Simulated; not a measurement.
Computed results, one entry a study.

Simulated STM of F-SnSn-F chair, 2 layers, AB. The cell holds 8 atoms: 4 F and 4 Sn. Its edges and angles: a = 4.983 Å, b = 4.983 Å, c = 25.282 Å, α = 90.0°, β = 90.0°, γ = 120.0°. Vacuum lies along c. The calculation used plane-wave DFT, PBE-D3(BJ), built-in PAW; Tersoff-Hamann images (and 4 further levels or steps), with cutoff 600 eV, 18×18×1 k-mesh, smearing width 0.05 eV, surface F-SnSn-F chair, 2 layers, AB, biases (-0.8, -2, -3, 0.8, 2, 3) V, heights (3.5) Å in one of its runs. The work function is 6.88 eV. The filled states, sample bias -0.8 V, setpoint the mean density at 3.5 Å are corrugation 1.0 Å, highest 1.1 Å off the nearest upper atom (F). The filled states, sample bias -2 V, setpoint the mean density at 3.5 Å are corrugation 0.93 Å, highest over F and the filled states, sample bias -3 V, setpoint the mean density at 3.5 Å are corrugation 0.57 Å, highest over F. The empty states, sample bias +0.8 V, setpoint the mean density at 3.5 Å are corrugation 0.18 Å, highest over F, the empty states, sample bias +2 V, setpoint the mean density at 3.5 Å are corrugation 0.37 Å, highest over F and the empty states, sample bias +3 V, setpoint the mean density at 3.5 Å are corrugation 0.40 Å, highest over F. It took 7 runs, 24 min in all on 4 threads of Arm Neoverse V1, shared host (the runs of this entry). The bright spots lie over a site between the upper atoms or, by bias and height, over F in the filled states and over F in the empty states, with corrugations from 0.18 to 1.0 Å. Atoms moved by up to 2.1 Å in the relaxation, so the end structure is to be read from its coordinates and not from the name. The program's warnings: published levels not confirmed and xc potential rough in thin density. Spin-orbit coupling is left out, which matters for the bands of elements this heavy.

[Hosts, paths, dates, database ids (printed as entryN), source tags and the programs' standing remarks are cut or masked in the printed files.]
